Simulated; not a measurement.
Computed results, one entry a study.

```json
{"subject": "Lattice dynamics of In2S (model cell, started as antifluorite)", "lattice_ang": [[0.0, 3.4891, 3.4891], [3.4891, 0.0, 3.4891], [3.4891, 3.4891, -0.0]], "atoms": [["S", 0.0, 1.0, 1.0], ["In", 0.25, 0.25, 0.25], ["In", 0.75, 0.75, 0.75]], "method": "DFT PBEsol, scalar-relativistic, plane waves, PAW", "program": "unnamed code", "settings_of_one_run": "cutoff 420 eV, 10×10×10 k-mesh, 2×2×2 q-mesh, Methfessel-Paxton occupations, smearing width 0.15 eV", "cost": "4 runs, 64 s in all on 4 threads of Intel Xeon 6975P-C (Granite Rapids), shared host (the runs of this entry)", "notes": "The structure was built from a prototype and need not be the compound’s stable phase. The program’s warnings: eigensolver not converged, phonon interpolation lacks quadrupole term and vibrations at or below zero. With no gap, or one that is small against the smearing, the frequencies hang on the k mesh and the smearing, most of all near Kohn anomalies. A phonon run warned that its eigensolver left some bands unconverged in a pass. The starting cell was built on a prototype and not taken from a measurement, so the phase need not exist. These are harmonic frequencies at zero temperature: anharmonic shifts, linewidths and thermal expansion are left out.", "results": {"space_group_after_relaxation_within_0p01_a": "Fm-3m", "volume_per_atom": "28.3 Å³", "electronic_character": "no gap on this mesh", "highest_optical_mode_at_the_zone_centre_no_lo_to_term": "120 cm⁻¹", "lowest_optical_zone_centre_mode": "80.5 cm⁻¹", "lowest_mode_on_the_q_mesh_acoustic_modes_at_gamma_apart": "-131 cm⁻¹", "highest_frequency_on_the_path_or_at_a_solved_wavevector": "120 cm⁻¹", "imaginary_modes_on_the_2x2x2_q_mesh": "yes"}}
```

[Logs are printed without paths, hosts, clocks, repeated set-up lines and the standing remarks that a program may print on its own settings, such as how far it seeks lower states.]

[Hosts, paths, dates, database ids (printed as entryN), source tags and the programs' standing remarks are cut or masked in the printed files.]
